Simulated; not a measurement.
# Collinear magnetic orders of 1 ML Fe on Cu(001), 3 substrate layers, part 2 of 2

Wanted: the moments of 1 ML Fe on Cu(001), 3 substrate layers and the energy of each order that was tried.

Plane-wave spin-polarised DFT; first run at r²SCAN; each input names its own settings.

So far, largest site moment (μB): step 4 (start 1: ferro +) 3.10.

**5. Run 2 (antiferro q=(1/2,1/2,0) +−)**

Level of this step: r²SCAN; plane-wave spin-polarised DFT, collinear, PAW, self-consistent single point; PAW set soft_1.

Wavevectors q are in fractions of the reciprocal vectors of the first cell as typed.

Now an order with opposed moments, at the same cutoff and smearing.

This order needs a doubled cell of 8 atoms.

input.yaml

```yaml
crystal:
  lattice:
    - [5.112382, 0.0, 0.0]
    - [2.556191, 2.556191, 0.0]
    - [0.0, 0.0, 19.396817]
  atoms:
    - { symbol: Cu, position: [0.0, 0.0, 0.3646487] }
    - { symbol: Cu, position: [0.5, 0.0, 0.3646487] }
    - { symbol: Cu, position: [0.0, 0.5, 0.45287663] }
    - { symbol: Cu, position: [0.5, 0.5, 0.45287663] }
    - { symbol: Cu, position: [0.0, 0.0, 0.5448985] }
    - { symbol: Cu, position: [0.5, 0.0, 0.5448985] }
    - { symbol: Fe, position: [0.0, 0.5, 0.63890017], spin: 2.8 }
    - { symbol: Fe, position: [0.5, 0.5, 0.63890017], spin: -2.8 }
magnetization:
  spin_polarized: true
kpoints:
  mp_grid: { grid: [7, 14, 1] }
hamiltonian:
  xc: r2scan
  pseudopotentials: { kind: paw, paw: { folder: soft_1 } }
scf:
  occupations: { method: fermi_dirac, width: 0.1 }
  lower_state_search: "off"
checkpoint:
  write: ground.run
  compress: false
  write_wavefunctions: false
  write_every: 100000
output:
  write_density: true
  write_potential: true
  elf: true
  volumetric_format: npy
```

Launch:

```sh
$ dft run input.yaml --threads 4 --pin off --max-ram 8192MiB --backend cpu --events-out ev --progress --plain --runs-dir out
```

Numbers of over 12 decimals in the logs are rounded to 6 here.

The program printed:

```text
[...]
Crystal: 8 atoms, lattice volume = 253.482 Å³
Basis set: ecut = 500 eV, 6487 PW (Γ), exchange–correlation on 160×108×576 points (64 copies of the dense FFT grid, shifted against one another)
Bands: 91, of which v1, the nominal top of the filled ones, is band 73 counted from 1 (72 counted from 0)
Symmetry: 8 space group operations
[...]
k-points: 20 of 98
[...]
Starting moments: Σ|m| = 5.6 μB on 2 of 8 sites
Starting magnetic order: antiferromagnet; a translation exchanges its spin sublattices: spin-degenerate at every k-point
[...]
SCF iter   1: F=-48020.305089 eV  HF=-48766.178871 eV  |F-HF|=7.46e2  |Δ(HF+E_count)|=         —  Δρ=1.78e-1 (↑1.78e-1 ↓1.78e-1)  dr2=7.65e2  dr2_τ=7.02e-1  dr2_m=1.18e1  M=0.000 μB ∫|m|=1.303 μB  β_m=0.30  ethr=3.10e-3  ⟨swp⟩=7.6  Hψ=7813  notcnv=0  defer=73
[...]
SCF iter  19: F=-48754.752263 eV  HF=-48754.752263 eV  |F-HF|=1.63e-7  |Δ(HF+E_count)|=   5.17e-7  Δρ=5.60e-6 (↑5.60e-6 ↓5.60e-6)  dr2=9.18e-8  dr2_τ=1.35e-9  dr2_m=4.27e-8  M=0.000 μB ∫|m|=6.893 μB  ethr=6.85e-11  ⟨swp⟩=13.4  Hψ=7502  notcnv=0
SCF 1 converged in 19 iterations: F = -48754.752263 eV  dr2 = 9.18e-8
[...]
WARN: The output density's exchange-correlation potential varies sharply where the density is thin. Do not read a vacuum level from v_tot or v_xc, or from such a field of the output density. On a cell that repeats whose density bears no net charge and no dipole along the vacuum's axis use v_es (v_loc + v_h of the components); under efield.dipole_correction with no amplitude use v_es + v_field, which holds any externa [...]
[...]
SCF converged after 19 iterations
Magnetization: 0.0000 μB (73.0000 up, 73.0000 down)
Absolute magnetization: 6.9352 μB (∫|ρ↑−ρ↓|, with the PAW one-centre terms)
[...]
Per-site moments (μB) at R_I (Å): [(-2.1121002120824434e-16, 1.026764), (2.2207672600257797e-16, 1.026764), (0.016936, 1.026764), (-0.016936, 1.026764), (2.123791913732513e-16, 1.047867), (-2.1720587627428191e-16, 1.047867), (3.117299, 1.0544287875), (-3.117299, 1.0544287875)]
Free energy (F): -48754.752263 eV
[...]
Internal energy: -48754.591648 eV  (E = F + TS)
E sigma→0 (E₀):  -48754.671956 eV
Entropy (-TS):   -0.160615 eV (-20.077 meV/atom)
Fermi energy:    3.409294 eV
[...]
--- Band table (eV; the first three rows and the last of 40) ---
  k-point 0 ↑: bands = [... 69 lower, 2.2467, 2.7382, 3.8088, 3.8088, 4.0067, 4.1015, 4.5064, 4.7027, ... 14 higher]
  k-point 1 ↑: bands = [... 69 lower, 2.1529, 2.8078, 3.7307, 3.7772, 3.8463, 4.1877, 4.4369, 4.9642, ... 14 higher]
  k-point 2 ↑: bands = [... 69 lower, 1.9519, 2.9056, 3.2881, 3.6801, 3.8451, 4.2698, 4.3730, 5.2620, ... 14 higher]
  k-point 19 ↓: bands = [... 69 lower, 1.8842, 2.0669, 2.4480, 2.7137, 3.1804, 3.9037, 4.0824, 4.4008, ... 14 higher]
```

The job ended after 74 s (4 threads of Arm Neoverse V1, shared host; peak memory 2.1 GiB; 4.8 min of CPU time).

Site moment by atom:

| atom | site moment (μB) |
| --- | --- |
| Cu1 | 0.00 |
| Cu2 | 0.00 |
| Cu3 | 0.02 |
| Cu4 | -0.02 |
| Cu5 | 0.00 |
| Cu6 | 0.00 |
| Fe7 | 3.12 |
| Fe8 | -3.12 |

The run ends antiferromagnetic, with moments up to 3.12 μB, 82.5 meV an atom above the first run in free energy.

**6. Run 3 (antiferro q=(0,1/2,0) +−)**

The density is converged from the given moments; the state reached depends on that start.

This order needs a doubled cell of 8 atoms.

This run holds the same structure in another cell (a 5.112 → 2.556 Å, b 3.615 → 5.112 Å, γ 45.0 → 90.0°).

input.yaml, the sections that differ from step 5:

```yaml
crystal:
  lattice:
    - [2.556191, 0.0, 0.0]
    - [0.0, 5.112382, 0.0]
    - [0.0, 0.0, 19.396817]
  atoms:
    - { symbol: Cu, position: [0.0, 0.0, 0.3646487] }
    - { symbol: Cu, position: [0.0, 0.5, 0.3646487] }
    - { symbol: Cu, position: [0.5, 0.25, 0.45287663] }
    - { symbol: Cu, position: [0.5, 0.75, 0.45287663] }
    - { symbol: Cu, position: [0.0, 0.0, 0.5448985] }
    - { symbol: Cu, position: [0.0, 0.5, 0.5448985] }
    - { symbol: Fe, position: [0.5, 0.25, 0.63890017], spin: 2.8 }
    - { symbol: Fe, position: [0.5, 0.75, 0.63890017], spin: -2.8 }
kpoints:
  mp_grid: { grid: [14, 7, 1] }
# magnetization, hamiltonian, scf, checkpoint: as in step 5
# output: removed
```

The program printed:

```text
[...]
Crystal: 8 atoms, lattice volume = 253.482 Å³
Basis set: ecut = 500 eV, 6477 PW (Γ), exchange–correlation on 80×160×576 points (64 copies of the dense FFT grid, shifted against one another)
Bands: 91, of which v1, the nominal top of the filled ones, is band 73 counted from 1 (72 counted from 0)
Symmetry: 4 space group operations
[...]
k-points: 32 of 98
[...]
Free energy (F): -48754.931756 eV
[...]
Internal energy: -48754.754877 eV  (E = F + TS)
E sigma→0 (E₀):  -48754.843316 eV
Entropy (-TS):   -0.176879 eV (-22.110 meV/atom)
Fermi energy:    3.405651 eV
[...]
[key lines of the parts left out:]
SCF converged after 29 iterations
Magnetization: 0.0000 μB (73.0000 up, 73.0000 down)
```

Wall time 1.8 min (4 threads); peak memory 1.9 GiB; 6.9 min of CPU time.

Site moment by atom:

| atom | site moment (μB) |
| --- | --- |
| Cu1 | 0.00 |
| Cu2 | 0.00 |
| Cu3 | 0.00 |
| Cu4 | 0.00 |
| Cu5 | 0.00 |
| Cu6 | 0.00 |
| Fe7 | 3.09 |
| Fe8 | -3.09 |

The run ends antiferromagnetic, with moments up to 3.09 μB, 60.1 meV an atom above the first run in free energy.

**7. Energies of the orders**

Lowest of the starts tried; no proof of the ground state. Ranking, by row:

| typed order | final state | order kept | energy over the lowest (meV an atom) | energy (meV a magnetic atom) | largest moment (μB) | net moment (μB a cell) | atoms |
| --- | --- | --- | --- | --- | --- | --- | --- |
| ferro + | ferromagnetic | yes | 0 | 0 | 3.102 | 2.945 | 4 |
| antiferro q=(0,1/2,0) +- | antiferromagnetic | yes | 60.08 | 240.3 | 3.09 | 0 | 8 |
| antiferro q=(1/2,1/2,0) +- | antiferromagnetic | yes | 82.52 | 330.1 | 3.117 | 0 | 8 |

**8. Against a Heisenberg model**

Couplings from a run on the lowest state (constrained moments), for some of the shells:

| pair | distance (Å) | mean J (meV) | range within the shell (meV) |
| --- | --- | --- | --- |
| Fe–Fe | 2.56 | 36.3 | 0 |
| Fe–Fe | 3.62 | 10.2 | 0 |
| Fe–Fe | 5.11 | -4.52 | 0 |
| Fe–Fe | 5.72 | -1.53 | 0 |
| Fe–Fe | 7.23 | 0.952 | 0 |
| Fe–Fe | 7.67 | 1.30 | 0 |

With E = −Σ J e·e over ordered pairs, summed pair by pair out to 8.08 Å, the orders cost (meV a magnetic atom):

| typed order | self-consistent | from the couplings |
| --- | --- | --- |
| ferro + | 0.0 | 0.0 |
| antiferro q=(0,1/2,0) +- | 240.3 | 206.2 |
| antiferro q=(1/2,1/2,0) +- | 330.1 | 276.5 |

**9. What came out**

| Property | Result |
| --- | --- |
| lowest state found | ferromagnetic (typed ferro +) |
| largest site moment in that state | 3.10 μB |
| net moment a cell in that state | 2.94 μB |
| next state | antiferromagnetic, 240 meV a magnetic atom higher |

Of the runs that finished, the ferromagnetic state from the start «ferro +» lies lowest, with moments up to 3.10 μB, 240 meV a magnetic atom below the next, an antiferromagnetic state. The moments on Fe change by no more than 1 % between the orders, so they keep their size. The couplings rank the orders as the self-consistent runs do; the largest miss is 53.6 meV, on an order at 330 meV.

**Limits.** Only free energies at a smearing of 0.1 eV are compared; with states at the Fermi level the differences shift at zero width. Only the starts of this study were tried; further patterns, canted and longer-period orders are not in the ranking. The program's own search for lower states was off in the run that this rests on.

[Logs and program files are shortened in this print: banners, set-up blocks, solver, clock and traceback lines can be left out without a mark of their own.]

[Logs are printed without paths, hosts, clocks, repeated set-up lines and the standing remarks that a program may print on its own settings, such as how far it seeks lower states.]

[Hosts, paths, dates, database ids (printed as entryN), source tags and the programs' standing remarks are cut or masked in the printed files.]

[Where a cell is said to come from a database of computed structures, the database is the Materials Project.]
